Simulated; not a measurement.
# Offsets and T(E) for ZrS2/SnS2, part 2 of 4

Wanted: offsets, T(E) and decay with thickness for ZrS2/SnS2. The lead is ZrS2 1T layers and the layer set into it SnS2 1T layers, on a common net of side 3.675 Å (+0.1 % and -0.1 % against typed lattice constants near PBE's). Layer spacings come from each crystal relaxed along the normal on that net, and the joins take the mean spacing. The first steps treat the bulk crystals alone.

PBE+D3(BJ) DFT, plane waves, PAW files (the session's first sound run).

So far. Step 3 (Band edges, strain -0.0014, crystal SnS2 1T layers): The searched edges give 1.20 eV, under the 1.30 eV of the mesh, which misses an edge.

## 4. Relaxing along the normal, strain 0.0014, crystal ZrS2 1T layers

This step: PBE+D3(BJ) DFT, plane waves, PAW files.

System of this step: ZrS2. It takes space group P-3m1 (No. 164, trigonal). Conventional cell: a = 3.675 Å, b = 3.675 Å, c = 5.830 Å, α = 90.00°, β = 90.00°, γ = 120.00°. Nearest to S lie 3 Zr at 2.57 Å. Nearest to Zr lie 6 S at 2.57 Å. Farther neighbours and most contacts between anions are not listed.

The crystal is held to the common net and relaxed along the normal.

File input.yaml:

```yaml
crystal:
  lattice:
    - [3.675, 0.0, 0.0]
    - [-1.8375, 3.1826433589, 0.0]
    - [0.0, 0.0, 5.83]
  atoms:
    - { symbol: S, position: [0.3333333333, 0.6666666667, 0.0] }
    - { symbol: Zr, position: [0.0, 0.0, 0.2487135506] }
    - { symbol: S, position: [0.6666666667, 0.3333333333, 0.4974271012] }
kpoints:
  mp_grid: { grid: [8, 8, 4] }
scf:
  occupations: { method: fixed }
  max_iter: 120
hamiltonian:
  xc: pbe
  dispersion: d3bj
output: {}
relax:
  f_tol: 0.01
  max_steps: 40
  cell: { fix: [a, b, angles] }
```

Launch:

```console
$ dft run input.yaml --threads 4 --pin off --max-ram 10240MiB --backend cpu --events-out ev --progress --plain --runs-dir out
```

Numbers of over 12 decimals in the logs are rounded to 6 here.

Output:

```text
[...]
Crystal: 3 atoms, lattice volume = 68.189 Å³
Basis set: ecut = 420 eV, 1339 PW (Γ), exchange–correlation on 50×50×80 points (8 copies of the dense FFT grid, shifted against one another)
Bands: 16, of which v1, the nominal top of the filled ones, is band 12 counted from 1 (11 counted from 0)
Symmetry: 12 space group operations
[...]
k-points: 35 of 256
[...]
SCF iter   1: F=—  HF=-5993.655707 eV  |F-HF|=—  |Δ(HF+E_count)|=         —  Δρ=1.37e-3  dr2=1.83e-3  ethr=1.77e-3  ⟨swp⟩=4.6  Hψ=2738  notcnv=0  defer=50
[...]
SCF iter   6: F=-5993.655202 eV  HF=-5993.655202 eV  |F-HF|=1.49e-8  |Δ(HF+E_count)|=   1.51e-7  Δρ=5.43e-6  dr2=4.34e-8  ethr=4.17e-10  ⟨swp⟩=4.6  Hψ=1993  notcnv=0
SCF 1 converged in 6 iterations: F = -5993.655202 eV  dr2 = 4.34e-8
[...]
relax step   1: F+E_penalty+E_count = -5993.65520184 eV  Δ(F+E_penalty+E_count) = +0.000e0 eV  max|allowed force component| = 4.850e-2 eV/Å  Δτ_max = 0.0000 Å  P = -1.702 GPa  Ω = 68.189 Å³  fix = [a, b, alpha, beta, gamma]  reactions: a -1.984, b -1.984 GPa  (6 SCF iters, dr2 threshold 1.00e-7 eV, accepted)
Crystal: 3 atoms, lattice volume = 66.807 Å³
Basis set: ecut = 420 eV, 1315 PW (Γ), exchange–correlation on 50×50×80 points (8 copies of the dense FFT grid, shifted against one another)
[...]
SCF iter   6: F=-5993.659856 eV  HF=-5993.659856 eV  |F-HF|=3.78e-8  |Δ(HF+E_count)|=   7.28e-7  Δρ=4.20e-6  dr2=1.66e-8  ethr=1.25e-9  ⟨swp⟩=4.4  Hψ=1807  notcnv=0
SCF 2 converged in 6 iterations: F = -5993.659856 eV  dr2 = 1.66e-8
relax step   2: F+E_penalty+E_count = -5993.65985616 eV  Δ(F+E_penalty+E_count) = -4.654e-3 eV  max|allowed force component| = 3.056e-2 eV/Å  Δτ_max = 0.0191 Å  P = -1.029 GPa  Ω = 66.807 Å³  energy of the carried Pulay correction = +1.412e-4 eV  fix = [a, b, alpha, beta, gamma]  reactions: a -1.568, b -1.568 GPa  (6 SCF iters, dr2 threshold 3.00e-7 eV, accepted)
Crystal: 3 atoms, lattice volume = 66.460 Å³
Basis set: ecut = 420 eV, 1279 PW (Γ), exchange–correlation on 50×50×80 points (8 copies of the dense FFT grid, shifted against one another)
[...]
SCF iter   5: F=-5993.659926 eV  HF=-5993.659926 eV  |F-HF|=1.36e-8  |Δ(HF+E_count)|=   4.31e-7  Δρ=7.11e-6  dr2=5.80e-8  ethr=2.43e-10  ⟨swp⟩=3.1  Hψ=2314  notcnv=0
SCF 3 converged in 5 iterations: F = -5993.659926 eV  dr2 = 5.80e-8
relax step   3: F+E_penalty+E_count = -5993.65992611 eV  Δ(F+E_penalty+E_count) = -6.996e-5 eV  max|allowed force component| = 3.178e-2 eV/Å  Δτ_max = 0.0119 Å  P = -1.215 GPa  Ω = 66.460 Å³  energy of the carried Pulay correction = +1.772e-4 eV  fix = [a, b, alpha, beta, gamma]  reactions: a -1.778, b -1.778 GPa  (5 SCF iters, dr2 threshold 5.84e-8 eV, accepted)
[...]
relax step   4: F+E_penalty+E_count = -5993.66003913 eV  Δ(F+E_penalty+E_count) = -1.130e-4 eV  max|allowed force component| = 3.070e-4 eV/Å  Δτ_max = 0.0055 Å  P = -1.111 GPa  Ω = 66.606 Å³  energy of the carried Pulay correction = +1.620e-4 eV  fix = [a, b, alpha, beta, gamma]  reactions: a -1.667, b -1.667 GPa  (5 SCF iters, dr2 threshold 6.31e-8 eV, accepted)
[...]
SCF iter   5: F=-5993.659895 eV  HF=-5993.659895 eV  |F-HF|=2.91e-11  |Δ(HF+E_count)|=  3.16e-10  Δρ=1.60e-7  dr2=2.17e-11  ethr=1.00e-12  ⟨swp⟩=4.9  Hψ=2800  notcnv=0
SCF 5 converged in 5 iterations: F = -5993.659895 eV  dr2 = 2.17e-11
relax step   5: F+E_penalty+E_count = -5993.65989518 eV  Δ(F+E_penalty+E_count) = +1.440e-4 eV  max|allowed force component| = 3.480e-4 eV/Å  Δτ_max = 0.0000 Å  P = -1.113 GPa  Ω = 66.606 Å³  fix = [a, b, alpha, beta, gamma]  reactions: a -1.668, b -1.668 GPa  stress off target by 2.93e-3 GPa on what of the cell is left free  SCF on the basis re-selected at this cell (its energy is not comparable with the rows above)  (5 SCF iters)
[...]
SCF converged after 5 iterations
Free energy (F): -5993.659895 eV
[...]
Internal energy: -5993.659895 eV  (E = F + TS)
E sigma→0 (E₀):  -5993.659895 eV
Fermi energy:    7.610205 eV
[...]
--- Forces (eV/Å), atoms counted from 1 ---
  atom   1  S      0.00000000     0.00000000    -0.00034804
  atom   2  Zr     0.00000000     0.00000000     0.00000000
  atom   3  S      0.00000000    -0.00000000     0.00034804
  max |Σ_I F_I| component: 5.42e-20 eV/Å
--- Stress (GPa, compression-positive) ---
       -1.667626       0.000000       0.000000
       -0.000000      -1.667626       0.000000
        0.000000       0.000000      -0.002934
  P = ⅓ Tr σ = -1.1127 GPa (-11.127 kbar)
--- Relaxed structure (4 steps of the walk, 4 accepted, 1 SCFs on fresh bases) ---
[...]
cell:  # Å, volume = 66.6062 Å³
    - [3.675000, 0, 0]
    - [-1.837500, 3.182643, 0]
    - [0, 0, 5.694683]
  atoms:
    - { symbol: S, position: [0.333333, 0.666667, -0.00436872] }
    - { symbol: Zr, position: [0, 0, 0.248714] }
    - { symbol: S, position: [0.666667, 0.333333, 0.501796] }
```

The job ended after 2.6 s (4 threads of Intel Xeon Platinum 8488C (Sapphire Rapids), shared host; peak memory 0.45 GiB; 8.2 s of CPU time).

Relaxation path:

| step | energy less that of the first step (eV) | largest force component (eV/Å) | pressure (GPa) | volume (Å³) |
| --- | --- | --- | --- | --- |
| 1 | 0.0000 | 0.0485 | -1.70 | 68.19 |
| 2 | -0.0047 | 0.0306 | -1.03 | 66.81 |
| 3 | -0.0047 | 0.0318 | -1.21 | 66.46 |
| 4 | -0.0048 | 0.0003 | -1.11 | 66.61 |
| 5* | -0.0047 | 0.0003 | -1.11 | 66.61 |

Relaxation steps marked * repeat the geometry before them on a plane-wave basis chosen anew for their cell, so energy and pressure can jump there.

The run keeps the 12 symmetry operations that it works with, so distortions that break them were not tested.

| conventional cell, symmetrised | before | after | change |
| --- | --- | --- | --- |
| a (Å) | 3.675 | 3.675 | -0.0 % |
| b (Å) | 3.675 | 3.675 | -0.0 % |
| c (Å) | 5.830 | 5.695 | -2.3 % |
| volume (Å³/atom) | 22.73 | 22.20 | -2.3 % |

The atoms that moved most (Å, as changes of fractional coordinates times the final cell):

| atom | dx | dy | dz | length |
| --- | --- | --- | --- | --- |
| S1 | 0.000 | 0.000 | -0.025 | 0.025 |
| S3 | 0.000 | 0.000 | 0.025 | 0.025 |

The relaxed structure:

```xyz
3
Lattice="3.6750 0.0000 0.0000 -1.8375 3.1826 0.0000 0.0000 0.0000 5.6947" Properties=species:S:1:pos:R:3 pbc="T T T"
S     0.0000    2.1218   -0.0249
Zr    0.0000    0.0000    1.4163
S     1.8375    1.0609    2.8576
```

Numbers from this step:

* free energy: -5993.6599 eV
* Fermi energy: 7.610 eV
* pressure: -1.113 GPa

The relaxation ends with a largest force component of 3.5e-4 eV/Å.

## 5. Band edges, strain 0.0014, crystal ZrS2 1T layers

This step: PBE DFT, plane waves, PAW files.

The band edges of the next crystal.

File input.yaml:

```yaml
crystal:
  lattice:
    - [3.675, 0.0, 0.0]
    - [-1.8375, 3.1826433589, 0.0]
    - [0.0, 0.0, 5.6946833975]
  atoms:
    - { symbol: S, position: [0.3333333333, 0.6666666667, -0.0043687156] }
    - { symbol: Zr, position: [0.0, 0.0, 0.2487135506] }
    - { symbol: S, position: [0.6666666667, 0.3333333333, 0.5017958168] }
kpoints:
  mp_grid: { grid: [8, 8, 4] }
  band_path: { path: [VBM, CBM], npoints: 24 }
scf:
  occupations: { method: fixed }
  max_iter: 120
hamiltonian:
  xc: pbe
output:
  eigenvalues: true
checkpoint:
  write: ZrS2.run
  compress: false
  write_wavefunctions: false
```

Output:

```text
[...]
Crystal: 3 atoms, lattice volume = 66.606 Å³
Basis set: ecut = 420 eV, 1279 PW (Γ)
Bands: 16, of which v1, the nominal top of the filled ones, is band 12 counted from 1 (11 counted from 0)
Symmetry: 12 space group operations
[...]
k-points: 35 of 256
[...]
SCF iter   1: F=—  HF=-5992.590475 eV  |F-HF|=—  |Δ(HF+E_count)|=         —  Δρ=1.43e-3  dr2=1.88e-3  ethr=1.77e-3  ⟨swp⟩=4.6  Hψ=2730  notcnv=0  defer=51
[...]
SCF iter   6: F=-5992.589721 eV  HF=-5992.589721 eV  |F-HF|=3.28e-8  |Δ(HF+E_count)|=   1.43e-7  Δρ=6.45e-6  dr2=5.90e-8  ethr=4.17e-10  ⟨swp⟩=4.9  Hψ=1796  notcnv=0
SCF 1 converged in 6 iterations: F = -5992.589721 eV  dr2 = 5.90e-8
[...]
SCF converged after 6 iterations
Free energy (F): -5992.589721 eV
[...]
Internal energy: -5992.589721 eV  (E = F + TS)
E sigma→0 (E₀):  -5992.589721 eV
Fermi energy:    7.610167 eV
[...]
--- Band table (eV; the first three rows and the last of 35) ---
  k-point 0: bands = [... 8 lower, 4.5414, 7.2835, 7.2835, 7.6102, 8.9492, 8.9492, 9.7698, 12.2083]
  k-point 1: bands = [... 8 lower, 4.5707, 6.6547, 7.1810, 7.1810, 8.9231, 8.9231, 9.9977, 12.4604]
  k-point 2: bands = [... 8 lower, 4.6014, 5.5155, 7.0819, 7.0819, 8.8961, 8.8961, 10.0911, 12.7372]
  k-point 34: bands = [... 8 lower, 4.6979, 5.1177, 5.5886, 5.9455, 9.4285, 10.3108, 10.4389, 12.5712]
```

Elapsed: 1.5 s, on 4 threads; peak memory 0.41 GiB.

This step gave:

```yaml
free_energy: -5992.5897 eV
gap_on_the_k_mesh: 0.7220 eV
gap_on_path: 0.7220 eV, by band count; negative where bands overlap
edge_places_on_path: 0, 1.131 1/A along the path
```

The electronic bands at the labelled points (eV, zero at the Fermi level (highest filled level under fixed occupations); v1 is the highest filled band, c1 the lowest empty one):

| point | v4 | v3 | v2 | v1 | c1 | c2 | c3 | c4 |
| --- | --- | --- | --- | --- | --- | --- | --- | --- |
| VBM | -3.07 | -0.33 | -0.33 | 0.00 | 1.34 | 1.34 | 2.16 | 4.60 |
| halfway | -2.71 | -2.49 | -1.41 | -1.04 | 1.17 | 2.48 | 2.76 | 4.67 |
| CBM | -2.92 | -2.45 | -1.17 | -0.86 | 0.72 | 3.01 | 3.30 | 4.91 |

The electronic bands as a text plot (rows in eV, shown from -4.8 to 4.3 only; labels by their first letter):

```
    4.1 |               +++
    3.7 |
    3.3 |                                           +++++++++++++
    2.9 |                           +++++++++++++++++++++++++++++
    2.6 |             +++++++++++++++++++++++
    2.2 |+++++++++++++     +++++++++
    1.8 |           +++++++
    1.4 |+++++++++++++++++++++++++
    1.1 |                         ++++++++++++++++++
    0.7 |                                           +++++++++++++
    0.3 |
   -0.1 |*************
   -0.4 |***********  *******
   -0.8 |        **********  *******                       ******
   -1.2 |           ****   ****************       ***************
   -1.6 |               *****       ****************
   -1.9 |                    **
   -2.3 |                      *******   ************************
   -2.7 |                  ********************************
   -3.1 |********************                              ******
   -3.4 |                    ************************************
   -3.8 |                      **************
   -4.2 |               *******              *******
   -4.6 |***************                            *************
         V                                                      C
```

The searched edges give 0.722 eV, as on the mesh.

## 6. T(E) of the stack, stack ZrS2 12 / SnS2 3, barrier thickness 5.78 Å

This step: PBE DFT, plane waves, PAW files; ballistic transmission by layer matching, the first crystal as both leads.

System of this step: ZrS2 (12) / SnS2 (3). The cell holds 15 atoms: 10 S, 4 Zr and 1 Sn. Its edges and angles: a = 3.675 Å, b = 3.675 Å, c = 28.577 Å, α = 90.0°, β = 90.0°, γ = 120.0°. Regions: 0: ZrS2, 12 atoms (8 S and 4 Zr); 1: SnS2, 3 atoms (2 S and 1 Sn). The structure's axis is c.

The layer is set into the first crystal, whose middle serves as both leads. T(E) is solved over a window about the lead's gap, at the wavevectors (0, 0) and (0, 0.5).

File input.yaml:

```yaml
crystal:
  lattice:
    - [3.675, 0.0, 0.0]
    - [-1.8375, 3.1826433589, 0.0]
    - [0.0, 0.0, 28.5770947282]
  atoms:
    - { symbol: S, position: [0.3333333333, 0.6666666667, 0.0] }
    - { symbol: Zr, position: [0.0, 0.0, 0.0504328167] }
    - { symbol: S, position: [0.6666666667, 0.3333333333, 0.1008656333] }
    - { symbol: S, position: [0.3333333333, 0.6666666667, 0.1992743997] }
    - { symbol: Zr, position: [0.0, 0.0, 0.2497072164] }
    - { symbol: S, position: [0.6666666667, 0.3333333333, 0.3001400331] }
    - { symbol: S, position: [0.3333333333, 0.6666666667, 0.3985487994] }
    - { symbol: Zr, position: [0.0, 0.0, 0.4489816161] }
    - { symbol: S, position: [0.6666666667, 0.3333333333, 0.4994144328] }
    - { symbol: S, position: [0.3333333333, 0.6666666667, 0.5978231991] }
    - { symbol: Zr, position: [0.0, 0.0, 0.6482560158] }
    - { symbol: S, position: [0.6666666667, 0.3333333333, 0.6986888325] }
    - { symbol: S, position: [0.3333333333, 0.6666666667, 0.7976853396] }
    - { symbol: Sn, position: [0.0, 0.0, 0.8493444162] }
    - { symbol: S, position: [0.6666666667, 0.3333333333, 0.9010034929] }
kpoints:
  mp_grid: { grid: [8, 8, 1] }
scf:
  occupations: { method: fermi_dirac, width: 0.02585 }
  max_iter: 120
hamiltonian:
  xc: pbe
output:
  eigenvalues: true
  transmission:
    leads: [[4, 7]]
    kpoints: [[0.0, 0.0], [0.0, 0.5]]
    e_range: [-1.86, 2.34]
    de: 0.05
  write_potential: true
  write_density: true
  volumetric_format: npy
```

Output:

```text
[...]
Crystal: 15 atoms, lattice volume = 334.244 Å³
Basis set: ecut = 420 eV, 6551 PW (Γ)
Bands: 76, of which v1, the nominal top of the filled ones, is band 61 counted from 1 (60 counted from 0)
Symmetry: 12 space group operations
[...]
k-points: 10 of 64
[...]
SCF iter   1: F=—  HF=-31799.783344 eV  |F-HF|=—  |Δ(HF+E_count)|=         —  Δρ=1.44e-3  dr2=2.33e-2  ethr=1.77e-3  ⟨swp⟩=6.2  Hψ=3171  notcnv=0  defer=1
[...]
SCF iter   8: F=-31799.780059 eV  HF=-31799.780059 eV  |F-HF|=2.36e-9  |Δ(HF+E_count)|=   3.29e-8  Δρ=1.67e-6  dr2=2.31e-8  ethr=8.20e-11  ⟨swp⟩=9.3  Hψ=2235  notcnv=0
SCF 1 converged in 8 iterations: F = -31799.780059 eV  dr2 = 2.31e-8
[...]
transmission: 8 of 80 steps passed
transmission: 16 of 80 steps passed
[...]
transmission: 80 of 80 steps passed
SCF converged after 8 iterations
Free energy (F): -31799.780059 eV
[...]
Internal energy: -31799.780059 eV  (E = F + TS)
E sigma→0 (E₀):  -31799.780059 eV
Entropy (-TS):   -0.000000 eV (-0.000 meV/atom)
Fermi energy:    7.800098 eV
[...]
--- Band table (eV; the first three rows and the last of 10) ---
  k-point 0: bands = [... 57 lower, 7.1035, 7.1474, 7.1474, 7.4344, 8.7844, 8.7844, 8.7985, 8.7985, ... 11 higher]
  k-point 1: bands = [... 57 lower, 6.8360, 6.8941, 7.0233, 7.3764, 8.8438, 8.8650, 8.8922, 8.9137, ... 11 higher]
  k-point 2: bands = [... 57 lower, 6.6347, 6.7404, 6.8834, 7.0146, 8.6343, 8.6438, 8.6692, 8.6968, ... 11 higher]
  k-point 9: bands = [... 57 lower, 5.8118, 5.8524, 6.2911, 6.3650, 9.3233, 9.3300, 9.3722, 9.3741, ... 11 higher]
--- Transmission ---
  basis      : 109 plane waves across, 40 finite elements along
  points     : 2, as listed
  energies   : 85 from -1.860000 to 2.340000 eV about the Fermi level, 0.050000 eV apart; the leads are filled to 0.000000 eV, and channels, transmission and decay are at -0.010000 eV
  crystal 0  : S2Zr1, at the sites [4, 7], period 5.6947 Å, over 22.78 Å; its Hamiltonian steps by up to 5.1 meV
    offset         : up to 0.0000 Å between an atom of the period and one for which it stands
    channels       : 0.000000e0 a spin
    conductance    : none, the energies end too early or step too widely for 300 K: set another output.transmission.e_range or a lower de, or, where they end at an eighth of basis.ecutwfc, a higher one
    slowest decay  : 0.1256 /Å at (0.0000, 0.0000)
  junction   : crystal 0 to crystal 0, 9.98 to 32.87 Å
    transmission   : 0.000000e0 a spin
[...]
```

Wall time 7.9 s (4 threads); peak memory 1 GiB.

Numbers from this step:

```yaml
free_energy: -31799.7801 eV
fermi_energy: 7.800 eV
potential_step_in_the_lower_lead: 5.1 meV
slowest_decay_in_the_lead_at_its_filling_level: 0.1256 Å⁻¹
```

One spin. Table of transmission, mean over the listed wavevectors by energy, zero at the Fermi level:

| energy (eV) | transmission, mean over the listed wavevectors |
| --- | --- |
| -1.86 | 0.864 |
| -1.76 | 0.995 |
| -1.61 | 1.04 |
| -1.51 | 1.01 |
| -1.41 | 0.993 |
| -1.31 | 0.959 |
| -1.16 | 0.492 |
| -1.06 | 0.490 |
| -0.96 | 0.486 |
| -0.86 | 0.480 |
| -0.71 | 0.490 |
| -0.61 | 0.447 |
| -0.51 | 0.412 |
| -0.36 | 0.239 |
| -0.26 | 0 |
| -0.16 | 0 |
| -0.06 | 0 |
| -0.01 | 0 |
| 0.09 | 0 |
| 0.19 | 0 |
| 0.29 | 0 |
| 0.39 | 0 |
| 0.49 | 0.475 |
| 0.54 | 0.291 |
| 0.64 | 0 |
| 0.74 | 0 |
| 0.84 | 0 |
| 0.99 | 8.3e-6 |
| 1.09 | 0 |
| 1.19 | 0 |
| 1.34 | 0 |
| 1.44 | 0 |
| 1.54 | 0 |
| 1.64 | 0 |
| 1.79 | 0 |
| 1.89 | 0.101 |
| 1.99 | 0.313 |
| 2.09 | 0.474 |
| 2.14 | 0.489 |
| 2.24 | 0 |
| 2.34 | 0 |

Lower lead, k parallel (0, 0); values up to 1.5 1/Å, a degenerate pair printed once or twice; energies at which all values exceed this have no row. Im kz of the slowest decaying states against energy, zero at the Fermi level:

| energy (eV) | decay 1 (Å⁻¹) | decay 2 (Å⁻¹) | decay 3 (Å⁻¹) | decay 4 (Å⁻¹) |
| --- | --- | --- | --- | --- |
| -1.7600 | 0.533 | 1.05 | 1.21 | - |
| -1.5100 | 0.488 | 1.02 | 1.19 | - |
| -1.2600 | 0.419 | 0.984 | 1.17 | - |
| -1.0100 | 0.298 | 0.951 | 1.14 | - |
| -0.7600 | 0.915 | 1.12 | - | - |
| -0.5100 | 0.246 | 0.875 | 1.10 | - |
| -0.2600 | 0.0524 | 0.374 | 0.831 | 1.07 |
| -0.0100 | 0.126 | 0.436 | 0.781 | 1.05 |
| 0.2400 | 0.162 | 0.473 | 0.720 | 1.02 |
| 0.4900 | 0.185 | 0.494 | 0.641 | 0.992 |
| 0.7400 | 0.199 | 0.502 | 0.518 | 0.962 |
| 0.9900 | 0.205 | 0.491 | 0.930 | - |
| 1.2400 | 0.200 | 0.491 | 0.895 | - |
| 1.4900 | 0.181 | 0.547 | 0.856 | - |
| 1.7400 | 0.122 | 0.574 | 0.811 | - |
| 1.9900 | 0.588 | 0.752 | - | - |
| 2.2400 | 0.328 | 0.443 | 0.547 | 0.640 |

Lower lead, k parallel (0, 0). Re kz of states that move upwards against energy, zero at the Fermi level:

| energy (eV) | channel 1 (Å⁻¹) | channel 2 (Å⁻¹) | channel 3 (Å⁻¹) |
| --- | --- | --- | --- |
| -1.86 | -0.387 | - | - |
| -1.76 | -0.368 | - | - |
| -1.61 | -0.340 | - | - |
| -1.51 | -0.322 | - | - |
| -1.41 | -0.303 | - | - |
| -1.31 | -0.285 | - | - |
| -1.16 | -0.257 | - | - |
| -1.06 | -0.237 | - | - |
| -0.96 | -0.218 | - | - |
| -0.86 | -0.197 | - | - |
| -0.71 | -0.229 | -0.229 | -0.165 |
| -0.61 | -0.140 | - | - |
| -0.51 | -0.113 | - | - |
| -0.36 | -0.0562 | - | - |
| -0.26 | - | - | - |
| -0.16 | - | - | - |
| -0.06 | - | - | - |
| -0.01 | - | - | - |
| 0.09 | - | - | - |
| 0.19 | - | - | - |
| 0.29 | - | - | - |
| 0.39 | - | - | - |
| 0.54 | - | - | - |
| 0.64 | - | - | - |
| 0.74 | - | - | - |
| 0.84 | - | - | - |
| 0.99 | -0.385 | -0.385 | - |
| 1.09 | - | - | - |
| 1.19 | - | - | - |
| 1.34 | - | - | - |
| 1.44 | - | - | - |
| 1.54 | - | - | - |
| 1.64 | - | - | - |
| 1.79 | - | - | - |
| 1.89 | 0.0821 | - | - |
| 1.99 | 0.180 | - | - |
| 2.09 | 0.289 | - | - |
| 2.24 | - | - | - |
| 2.34 | - | - | - |

Lower lead, k parallel (0, 0.5); values up to 1.5 1/Å, a degenerate pair printed once or twice; energies at which all values exceed this have no row. Im kz of the slowest decaying states against energy, zero at the Fermi level:

| energy (eV) | decay 1 (Å⁻¹) | decay 2 (Å⁻¹) | decay 3 (Å⁻¹) | decay 4 (Å⁻¹) |
| --- | --- | --- | --- | --- |
| -1.810 | 0.643 | 0.669 | - | - |
| -1.610 | 0.646 | 0.674 | - | - |
| -1.410 | 0.148 | 0.647 | 0.673 | - |
| -1.210 | 0.281 | 0.646 | 0.668 | - |
| -1.010 | 0.123 | 0.353 | 0.643 | 0.660 |
| -0.810 | 0.176 | 0.403 | 0.639 | 0.649 |
| -0.610 | 0.209 | 0.439 | 0.633 | 0.634 |
| -0.410 | 0.229 | 0.468 | 0.615 | 0.626 |
| -0.210 | 0.239 | 0.490 | 0.593 | 0.618 |
| -0.010 | 0.235 | 0.508 | 0.564 | 0.608 |
| 0.190 | 0.209 | 0.521 | 0.525 | 0.597 |
| 0.390 | 0.0903 | 0.467 | 0.532 | 0.585 |
| 0.590 | 0.199 | 0.254 | 0.539 | 0.571 |
| 0.790 | 0.377 | 0.544 | 0.557 | 1.40 |
| 0.990 | 0.432 | 0.543 | 0.546 | 1.38 |
| 1.190 | 0.466 | 0.530 | 0.546 | 1.36 |
| 1.390 | 0.491 | 0.518 | 0.544 | 1.35 |
| 1.590 | 0.507 | 0.510 | 0.539 | 1.31 |
| 1.790 | 0.499 | 0.523 | 0.532 | 1.27 |
| 1.990 | 0.491 | 0.521 | 0.534 | 1.23 |
| 2.190 | 0.483 | 0.507 | 0.542 | 1.17 |

At the listed wavevectors the lead's channels close after -0.31 eV and open again at +0.44 eV (grid energies). At +0.64 eV, 0.2 eV over the upper of these grid energies, the mean transmission is 0, and at -0.51 eV it is 0.41. In the worse lead the potential repeats within 5.1 meV, which the program lets pass.

(Part 2 of 4 ends here.)

[Logs are printed without paths, hosts, clocks, repeated set-up lines and the standing remarks that a program may print on its own settings, such as how far it seeks lower states.]

[Hosts, paths, dates, database ids (printed as entryN), source tags and the programs' standing remarks are cut or masked in the printed files.]
